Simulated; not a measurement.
## Gap series from Al(110) / 3.5 Å vacuum / Al(110)

The current across several gaps between the same faces, first Al(110) / 3.5 Å vacuum / Al(110).

Main program and level: unnamed code; plane-wave DFT, PBEsol, PAW files; density and current solved under bias between two reservoirs (Landauer), atoms on ideal sites.

## (1) Set-up

The cell holds 34 atoms: 34 Al. Cell: a = 2.862 Å, b = 4.048 Å, c = 63.298 Å, α = 90.0°, β = 90.0°, γ = 90.0°. It derives from Al. Regions: left lead, 17 atoms (17 Al); right lead, 17 atoms (17 Al). Vacuum lies along c.

## (2) Gap of 3.5 Å

The density is solved on a 7×5 mesh with one point along the slab's normal, since vacuum closes the cell; the transmission takes a finer 14×10 mesh, because tunnelling weighs small parts of the zone. The current is taken at 300 K, and the energy step of 0.036 eV resolves that Fermi function; the density is filled with the wider smearing of 0.1 eV, which the coarser mesh needs. The outer part of each lead acts as a reservoir.

input.yaml

```yaml
crystal:
  lattice:
    - [2.862347037, 0.0, 0.0]
    - [0.0, 4.04797, 0.0]
    - [0.0, 0.0, 63.2975525926]
  atoms:
    - { symbol: Al, position: [0.0, 0.0, 0.1105887939] }
    - { symbol: Al, position: [0.5, 0.5, 0.1331990444] }
    - { symbol: Al, position: [0.0, 0.0, 0.1558092949] }
    - { symbol: Al, position: [0.5, 0.5, 0.1784195454] }
    - { symbol: Al, position: [0.0, 0.0, 0.2010297958] }
    - { symbol: Al, position: [0.5, 0.5, 0.2236400463] }
    - { symbol: Al, position: [0.0, 0.0, 0.2462502968] }
    - { symbol: Al, position: [0.5, 0.5, 0.2688605472] }
    - { symbol: Al, position: [0.0, 0.0, 0.2914707977] }
    - { symbol: Al, position: [0.5, 0.5, 0.3140810482] }
    - { symbol: Al, position: [0.0, 0.0, 0.3366912987] }
    - { symbol: Al, position: [0.5, 0.5, 0.3593015491] }
    - { symbol: Al, position: [0.0, 0.0, 0.3819117996] }
    - { symbol: Al, position: [0.5, 0.5, 0.4045220501] }
    - { symbol: Al, position: [0.0, 0.0, 0.4271323006] }
    - { symbol: Al, position: [0.5, 0.5, 0.449742551] }
    - { symbol: Al, position: [0.0, 0.0, 0.4723528015] }
    - { symbol: Al, position: [0.0, 0.0, 0.5276471985] }
    - { symbol: Al, position: [0.5, 0.5, 0.550257449] }
    - { symbol: Al, position: [0.0, 0.0, 0.5728676994] }
    - { symbol: Al, position: [0.5, 0.5, 0.5954779499] }
    - { symbol: Al, position: [0.0, 0.0, 0.6180882004] }
    - { symbol: Al, position: [0.5, 0.5, 0.6406984509] }
    - { symbol: Al, position: [0.0, 0.0, 0.6633087013] }
    - { symbol: Al, position: [0.5, 0.5, 0.6859189518] }
    - { symbol: Al, position: [0.0, 0.0, 0.7085292023] }
    - { symbol: Al, position: [0.5, 0.5, 0.7311394528] }
    - { symbol: Al, position: [0.0, 0.0, 0.7537497032] }
    - { symbol: Al, position: [0.5, 0.5, 0.7763599537] }
    - { symbol: Al, position: [0.0, 0.0, 0.7989702042] }
    - { symbol: Al, position: [0.5, 0.5, 0.8215804546] }
    - { symbol: Al, position: [0.0, 0.0, 0.8441907051] }
    - { symbol: Al, position: [0.5, 0.5, 0.8668009556] }
    - { symbol: Al, position: [0.0, 0.0, 0.8894112061] }
kpoints:
  mp_grid: { grid: [7, 5, 1] }
hamiltonian:
  xc: pbesol
scf:
  occupations: { method: fermi_dirac, width: 0.1 }
  max_iter: 80
output:
  current_voltage:
    leads: [[7, 9], [24, 26]]
    bias: [0.25, 0.5, 1.0]
    kmesh: [14, 10]
    de: 0.036
    electrode_ends: [16, 17]
  write_potential: true
  write_density: true
  volumetric_format: npy
  elf: true
```

Launch:

```
dft run input.yaml --threads 8 --pin off --max-ram 14336MiB --backend cpu --events-out ev --progress --plain --runs-dir out
```

Numbers of over 12 decimals in the logs are rounded to 6 here.

The log of the run:

```text
Engine: dft, aarch64-unknown-linux-gnu
Pseudopotentials: kind: paw
Pseudopotential: Al, paw, valence charge 3, recommended cutoff 420 eV (normal), Al.paw
Functional definition: PBEsol
  exchange = pbesol_x
  correlation = pbesol_c
Crystal: 34 atoms, lattice volume = 733.409 Å³
Basis set: ecut = 420 eV, 14363 PW (Γ)
Bands: 85, of which v1, the nominal top of the filled ones, is band 51 counted from 1 (50 counted from 0)
Symmetry: 8 space group operations
Space group: Pmmm (ITA 47), of the structure as read, at distance tolerance 9.0e-5 Å
k-points: 12 of 35
Non-local potential: Al, projectors of the file, l = 0: 2, l = 1: 2, l = 2: 1
PAW form: soft (Blöchl's): semilocal exchange-correlation on the pseudo side does not see the compensation charge
PAW frozen core: Al, regenerated for the run's functional, and the local potential with it (the file was generated under x = pbe(κ = 0.804, μ = 0.219515), c = pbe(β = 0.066725))
PAW one-centre angular grid: Al, 110 points (default); XC on 64 Gauss nodes
Initial density: superposition of atomic densities (neutral atoms: chi_scale 0, normalization atom), corrected by the library's trained network
Initial wavefunctions: pseudopotential atomic-orbital guess
Functional: x = pbesol(κ = 0.804, μ = 0.123457), c = pbesol(β = 0.046)
SCF iter   1: F=—  HF=-17832.120635 eV  |F-HF|=—  |Δ(HF+E_count)|=         —  Δρ=1.61e-3  dr2=7.25e-1  ethr=1.77e-3  ⟨swp⟩=11.4  Hψ=6237  notcnv=0  defer=27
preconditioner: auto → LDOS  [metal: Δε(μ)=0.059 eV  Ē_g=6.679 eV  σ=0.100 eV  W_gap=0.15  n_scr=88 (ndim 8)  ℏωp=13.8 eV  f_vac=0.159  D(μ)=12.77/eV (n_scr^D=68)  β→1.0]
SCF iter   2: F=—  HF=-17832.111032 eV  |F-HF|=—  |Δ(HF+E_count)|=   9.60e-3  Δρ=4.37e-4  dr2=1.54e-2  ethr=7.11e-4  ⟨swp⟩=2.1  Hψ=1203  notcnv=0  defer=40
SCF iter   3: F=—  HF=-17832.111404 eV  |F-HF|=—  |Δ(HF+E_count)|=   3.72e-4  Δρ=1.00e-4  dr2=4.91e-4  ethr=1.51e-5  ⟨swp⟩=2.0  Hψ=1386  notcnv=0  defer=40
SCF iter   4: F=—  HF=-17832.111446 eV  |F-HF|=—  |Δ(HF+E_count)|=   4.16e-5  Δρ=2.63e-5  dr2=2.30e-5  ethr=4.82e-7  ⟨swp⟩=2.5  Hψ=1532  notcnv=0  defer=40
SCF iter   5: F=—  HF=-17832.111525 eV  |F-HF|=—  |Δ(HF+E_count)|=   7.86e-5  Δρ=8.36e-6  dr2=1.70e-6  ethr=2.25e-8  ⟨swp⟩=2.5  Hψ=1589  notcnv=0  defer=40
SCF iter   6: F=-17832.111524 eV  HF=-17832.111524 eV  |F-HF|=1.87e-8  |Δ(HF+E_count)|=   1.05e-7  Δρ=1.83e-6  dr2=5.50e-8  ethr=9.80e-11  ⟨swp⟩=24.1  Hψ=5994  notcnv=0
the search or the solves at the SCF's close seem to have found levels that the self-consistency loop had missed (the run counts 1). By its estimate they hold under 1e-12 electrons; where the run keeps them, the occupations were computed again with them
SCF 1 converged in 6 iterations: F = -17832.111524 eV  dr2 = 5.50e-8
  greatest PAW one-centre occupation: 0.483 electrons in one spin orbital (limit 2), on the Al atom at site 33 (counted from 0), in its partial waves of l = 0
bias +0 V, iteration  1: dr2 1.06e-2 eV, mean Fermi level 5.1011 eV
bias +0 V, iteration  2: dr2 2.39e-4 eV, mean Fermi level 5.1002 eV
bias +0 V, iteration  3: dr2 1.36e-5 eV, mean Fermi level 5.0999 eV
bias +0 V, iteration  4: dr2 3.84e-7 eV, mean Fermi level 5.0998 eV
bias +0 V, iteration  5: dr2 3.57e-8 eV, mean Fermi level 5.0997 eV
bias +0.25 V, iteration  1: dr2 2.29e1 eV, mean Fermi level 5.0958 eV
bias +0.25 V, iteration  2: dr2 1.47e-1 eV, mean Fermi level 5.1008 eV
bias +0.25 V, iteration  3: dr2 1.58e-3 eV, mean Fermi level 5.1013 eV
bias +0.25 V, iteration  4: dr2 1.07e-5 eV, mean Fermi level 5.1013 eV
bias +0.25 V, iteration  5: dr2 6.04e-6 eV, mean Fermi level 5.1013 eV
bias +0.25 V, iteration  6: dr2 4.72e-7 eV, mean Fermi level 5.1013 eV
bias +0.25 V, iteration  7: dr2 5.78e-8 eV, mean Fermi level 5.1013 eV
bias +0.5 V, iteration  1: dr2 3.35e-2 eV, mean Fermi level 5.1034 eV
bias +0.5 V, iteration  2: dr2 7.28e-4 eV, mean Fermi level 5.1035 eV
bias +0.5 V, iteration  3: dr2 2.08e-5 eV, mean Fermi level 5.1035 eV
bias +0.5 V, iteration  4: dr2 1.07e-6 eV, mean Fermi level 5.1035 eV
bias +0.5 V, iteration  5: dr2 1.55e-7 eV, mean Fermi level 5.1035 eV
bias +0.5 V, iteration  6: dr2 1.07e-8 eV, mean Fermi level 5.1035 eV
bias +1 V, iteration  1: dr2 2.19e-1 eV, mean Fermi level 5.1083 eV
bias +1 V, iteration  2: dr2 2.24e-2 eV, mean Fermi level 5.1081 eV
bias +1 V, iteration  3: dr2 6.49e-4 eV, mean Fermi level 5.1079 eV
bias +1 V, iteration  4: dr2 1.69e-5 eV, mean Fermi level 5.1078 eV
bias +1 V, iteration  5: dr2 2.16e-6 eV, mean Fermi level 5.1078 eV
bias +1 V, iteration  6: dr2 6.08e-7 eV, mean Fermi level 5.1078 eV
bias +1 V, iteration  7: dr2 6.64e-9 eV, mean Fermi level 5.1078 eV
transmission: 140 of 1392 steps passed
transmission: 285 of 1392 steps passed
[...]
transmission: 1392 of 1392 steps passed
WARN: The output density's exchange-correlation potential varies sharply where the density is thin. Do not read a vacuum level from v_tot or v_xc, or from such a field of the output density. On a cell that repeats whose density bears no net charge and no dipole along the vacuum's axis use v_es (v_loc + v_h of the components); under efield.dipole_correction with no amplitude use v_es + v_field, which holds any externa [...]
SCF converged after 6 iterations
Free energy (F): -17832.111524 eV
Harris-Foulkes:  -17832.111524 eV  (|F-HF|=1.87e-8)
Internal energy: -17831.680920 eV  (E = F + TS)
E sigma→0 (E₀):  -17831.896222 eV
Entropy (-TS):   -0.430605 eV (-12.665 meV/atom)
Fermi energy:    5.100608 eV
--- Per-component energies (eV) ---
  E_band       = 82.534413
  E_kinetic    = 758.511385
  E_local      = -28701.858174  (includes V_loc(G=0)·N_el)
  E_nonlocal   = 353.394885
  E_hartree    = 14386.286609
  E_xc         = -1329.561026
  E_vxc        = -978.139812  (∫ρ·V_xc dr)
  E_paw        = -15458.988163  (= ΣΔE_a)
  E_vpaw       = -121.948315  (= ΣTr[D̂ρ^β])
  E_aug_tail   = -0.000086  (compensation charges beyond the density's cutoff)
  E_ewald      = 12159.882923
  E_core_change = 0.650727  (= ΣΔE_core)
  E_smearing   = -0.430605  (= −TS)
  E_closure    = 0.000000  (closes the sum)
  Σ components = -17832.111524   (vs F -17832.111524, Δ=0.00e0)
--- Band table (eV; the first three rows and the last of 12) ---
  k-point 0: bands = [... 47 lower, 4.5160, 4.8312, 4.8519, 4.8565, 4.9790, 5.2129, 5.6200, 5.6245, ... 30 higher]
  k-point 1: bands = [... 47 lower, 5.2918, 5.3645, 5.8513, 6.2694, 6.4289, 6.6017, 6.7095, 6.7097, ... 30 higher]
  k-point 2: bands = [... 47 lower, 4.5984, 4.6824, 4.9958, 5.5249, 5.8611, 5.8677, 6.2485, 6.7321, ... 30 higher]
  k-point 11: bands = [... 47 lower, 3.2187, 3.3861, 3.3922, 3.6687, 3.7510, 3.7556, 3.7872, 3.7900, ... 30 higher]
--- Current–voltage curve ---
  leads      : [7, 9] from 7.00 to 29.90 and [24, 26] from 33.40 to 56.30 Å, reservoirs outside 21.57 and 41.73
  electrodes : end at 29.90 and 33.40 Å
  density    : 151 bands, filled at a thermal energy of 1.000e-1 eV; current at 300 K
  bias (V)   current (A)   every other point   every other energy   edges, levels   drop (V)   electrons moved   misfit (meV)   iterations
        +0      0.0000e0            0.0000e0             0.0000e0        0.0000e0     +0.000            0.00e0           27.8   5
     +0.25     1.3704e-5           1.3343e-5            1.3723e-5       2.7290e-8     +0.173           3.07e-3           33.4   7
      +0.5     2.5865e-5           2.4811e-5            2.5853e-5       5.9433e-8     +0.358           7.27e-3           38.2   6
        +1     4.8483e-5           4.8139e-5            4.8495e-5       6.2294e-9     +0.743           1.80e-2           43.2   7
  At 0 V the conductance is 5.8085e-5 S, 5.0131e14 S/m².
```

The job ended after 7.5 min (8 threads of Arm Neoverse V1, shared host; peak memory 5.7 GiB; 50 min of CPU time).

The column dr2 measures how far the density is from self-consistency, as an energy; F and HF (Harris–Foulkes) agree once it is small.

Numbers from this step:

```
free energy                               : -17832.1115 eV
energy at zero smearing                   : -17831.8962 eV
Fermi energy                              : 5.101 eV
conductance at 0 V                        : 5.01e14 S/m²
conductance at 0 V per cell               : 0.7497 G₀
current at 0.25 V                         : 1.37e-5 A
voltage drop at 0.25 V                    : 0.1726 V
current at 0.5 V                          : 2.59e-5 A
voltage drop at 0.5 V                     : 0.3575 V
current at 1 V                            : 4.85e-5 A
voltage drop at 1 V                       : 0.7432 V
cell area                                 : 11.59 Å²
I/V at the lowest positive bias, per cell : 0.7075 G₀
```

Cell area 11.587 Å². Current through one cell, I against bias:

| bias (V) | current through one cell, I (μA) |
| --- | --- |
| 0.000 | 0 |
| 0.250 | 13.7 |
| 0.500 | 25.9 |
| 1.000 | 48.5 |

Curves for up to five of the biases; the window between the two Fermi levels is ±V/2. Transmission per spin, zone mean against energy, zero at the mean Fermi level; read off at these points:

| energy (eV) | 0 V | 0.25 V | 0.5 V | 1 V |
| --- | --- | --- | --- | --- |
| -0.792 | - | - | - | 0.567 |
| -0.720 | - | - | - | 0.566 |
| -0.648 | - | - | - | 0.577 |
| -0.612 | - | - | - | 0.578 |
| -0.540 | - | - | 0.596 | 0.625 |
| -0.468 | - | - | 0.615 | 0.628 |
| -0.396 | - | 0.642 | 0.631 | 0.626 |
| -0.360 | - | 0.650 | 0.628 | 0.628 |
| -0.288 | 0.707 | 0.671 | 0.624 | 0.642 |
| -0.216 | 0.707 | 0.683 | 0.664 | 0.627 |
| -0.144 | 0.700 | 0.682 | 0.665 | 0.601 |
| -0.108 | 0.708 | 0.704 | 0.669 | 0.584 |
| -0.036 | 0.759 | 0.721 | 0.685 | 0.589 |
| 0.000 | 0.757 | 0.708 | 0.658 | 0.576 |
| 0.036 | 0.730 | 0.704 | 0.657 | 0.586 |
| 0.108 | 0.799 | 0.703 | 0.647 | 0.608 |
| 0.144 | 0.830 | 0.752 | 0.659 | 0.597 |
| 0.180 | 0.837 | 0.760 | 0.662 | 0.607 |
| 0.216 | 0.808 | 0.762 | 0.693 | 0.616 |
| 0.288 | 0.764 | 0.774 | 0.733 | 0.645 |
| 0.360 | - | 0.777 | 0.717 | 0.674 |
| 0.396 | - | 0.766 | 0.720 | 0.685 |
| 0.468 | - | - | 0.698 | 0.706 |
| 0.540 | - | - | 0.721 | 0.728 |
| 0.612 | - | - | - | 0.723 |
| 0.648 | - | - | - | 0.720 |
| 0.720 | - | - | - | 0.744 |
| 0.792 | - | - | - | 0.767 |

Table of open channels of the leads at 0 V, zone mean by energy, zero at the Fermi level:

| energy (eV) | channels left | channels right |
| --- | --- | --- |
| -0.288 | 2.08 | 2.08 |
| -0.252 | 2.11 | 2.11 |
| -0.216 | 2.15 | 2.15 |
| -0.180 | 2.09 | 2.09 |
| -0.144 | 2.09 | 2.09 |
| -0.108 | 2.11 | 2.11 |
| -0.072 | 2.11 | 2.11 |
| -0.036 | 2.16 | 2.16 |
| 0.000 | 2.22 | 2.22 |
| 0.036 | 2.22 | 2.22 |
| 0.072 | 2.34 | 2.34 |
| 0.108 | 2.31 | 2.31 |
| 0.144 | 2.36 | 2.36 |
| 0.180 | 2.34 | 2.34 |
| 0.216 | 2.34 | 2.34 |
| 0.252 | 2.31 | 2.31 |
| 0.288 | 2.19 | 2.19 |

Hartree potential energy less that at 0 V, planar mean against z:

| z (Å) | 0.25 V (eV) | 0.5 V (eV) | 1 V (eV) |
| --- | --- | --- | --- |
| 0 | -0.00533 | -0.00935 | -0.00863 |
| 2 | 0.0407 | 0.0830 | 0.177 |
| 4 | 0.0863 | 0.174 | 0.359 |
| 6 | 0.121 | 0.241 | 0.487 |
| 8 | 0.122 | 0.246 | 0.493 |
| 10 | 0.119 | 0.239 | 0.482 |
| 12 | 0.114 | 0.230 | 0.465 |
| 14 | 0.110 | 0.222 | 0.449 |
| 16 | 0.100 | 0.204 | 0.417 |
| 18 | 0.0965 | 0.196 | 0.399 |
| 20 | 0.0896 | 0.183 | 0.378 |
| 22 | 0.0929 | 0.194 | 0.400 |
| 24 | 0.0859 | 0.178 | 0.365 |
| 26 | 0.0777 | 0.164 | 0.344 |
| 28 | 0.0683 | 0.147 | 0.304 |
| 30 | 0.0639 | 0.133 | 0.279 |
| 32 | -0.0258 | -0.0705 | -0.165 |
| 34 | -0.0660 | -0.144 | -0.322 |
| 36 | -0.0679 | -0.146 | -0.325 |
| 38 | -0.0790 | -0.163 | -0.346 |
| 40 | -0.0774 | -0.162 | -0.348 |
| 42 | -0.0913 | -0.187 | -0.384 |
| 44 | -0.0893 | -0.181 | -0.370 |
| 46 | -0.0949 | -0.192 | -0.391 |
| 48 | -0.102 | -0.206 | -0.416 |
| 50 | -0.112 | -0.224 | -0.449 |
| 52 | -0.115 | -0.229 | -0.459 |
| 54 | -0.117 | -0.234 | -0.468 |
| 56 | -0.117 | -0.234 | -0.470 |
| 58 | -0.119 | -0.239 | -0.471 |
| 60 | -0.0810 | -0.162 | -0.315 |
| 62 | -0.0352 | -0.0694 | -0.129 |

Valence density in the ca plane at fractional y = 0.000, with atoms of Al within 0.2 Å of it. It is the smooth field of the valence electrons, not physical close to the nuclei.

Ten even steps from '0' (0.00 e/Å³) to '9' (0.22 e/Å³), each cell a mean:
```
48989743489897435898973359989633564200000000
78878876787788768877887688778877863100000000
97666899976668999766789987666899853100000000
87555789865567898655679976556799752100000000
87656799875567998755689986556899852100000000
88767888887678888876788888767899863100000000
58888854688888546888975469888755664100000000
37999733489996334899963359999533564200000000
```
Columns run along c (16.0 Å, from fractional 0.72 to 0.97 of the cell), rows up along a (2.9 Å). Atoms in or near the plane, at fractional coordinates: Al at (0.75, 0.00), Al at (0.80, 0.00), Al at (0.84, 0.00), Al at (0.89, 0.00).

ELF in the ca plane at fractional y = 0.000, with atoms of Al within 0.2 Å of it. It is the smooth field of the valence electrons, not physical close to the nuclei.

Values, 5 rows by 16 columns, each cell a mean:
```
0.35 0.54 0.13 0.41 0.50 0.11 0.46 0.47 0.11 0.53 0.36 0.30 0.83 0.39 0.04 0.00
0.47 0.36 0.54 0.45 0.38 0.55 0.40 0.43 0.53 0.38 0.42 0.77 0.73 0.25 0.02 0.00
0.43 0.28 0.58 0.40 0.31 0.60 0.34 0.37 0.57 0.30 0.38 0.79 0.66 0.19 0.02 0.00
0.45 0.43 0.41 0.46 0.44 0.40 0.44 0.47 0.39 0.44 0.42 0.64 0.78 0.30 0.03 0.00
0.32 0.58 0.13 0.39 0.51 0.10 0.45 0.45 0.11 0.55 0.34 0.30 0.83 0.42 0.04 0.00
```
Columns run along c (16.0 Å, from fractional 0.72 to 0.97 of the cell), rows up along a (2.9 Å). Atoms in or near the plane, at fractional coordinates: Al at (0.75, 0.00), Al at (0.80, 0.00), Al at (0.84, 0.00), Al at (0.89, 0.00).

Electrostatic potential energy in the ca plane at fractional y = 0.000, with atoms of Al within 0.2 Å of it. With pseudopotentials it is smooth inside the atoms' cores, unlike the true potential.

Ten even steps from '0' (-13 eV) to '9' (9 eV), each cell a mean:
```
10575024116740240167403402673033037999999999
03787300047862000478620015785100158999999999
57888644578886445788864457887644679999999999
78898877789988777899887778998877889999999999
67898766688987667889876678898766789999999999
25787521258874112688741136887311368999999999
01676101026751010377501103774011047999999999
30575035205740451167304511672045027899999999
```
Columns run along c (16.0 Å, from fractional 0.72 to 0.97 of the cell; values clipped at the 3rd and 97th percentile), rows up along a (2.9 Å). Atoms in or near the plane, at fractional coordinates: Al at (0.75, 0.00), Al at (0.80, 0.00), Al at (0.84, 0.00), Al at (0.89, 0.00).

I/V at 0.25 V is 0.7075 G0 per cell.

By hand: at 1 V the transmission averages 0.625 per spin between −V/2 and V/2, so I ≈ G0 T V = 7.748×10⁻⁵ S × 0.625 × 1 V = 4.8e-5 A, against 4.8e-5 A from the program's sum.

[end of part 1 of 2]

[Logs are printed without paths, hosts, clocks, repeated set-up lines and the standing remarks that a program may print on its own settings, such as how far it seeks lower states.]

[Hosts, paths, dates, database ids (printed as entryN), source tags and the programs' standing remarks are cut or masked in the printed files.]
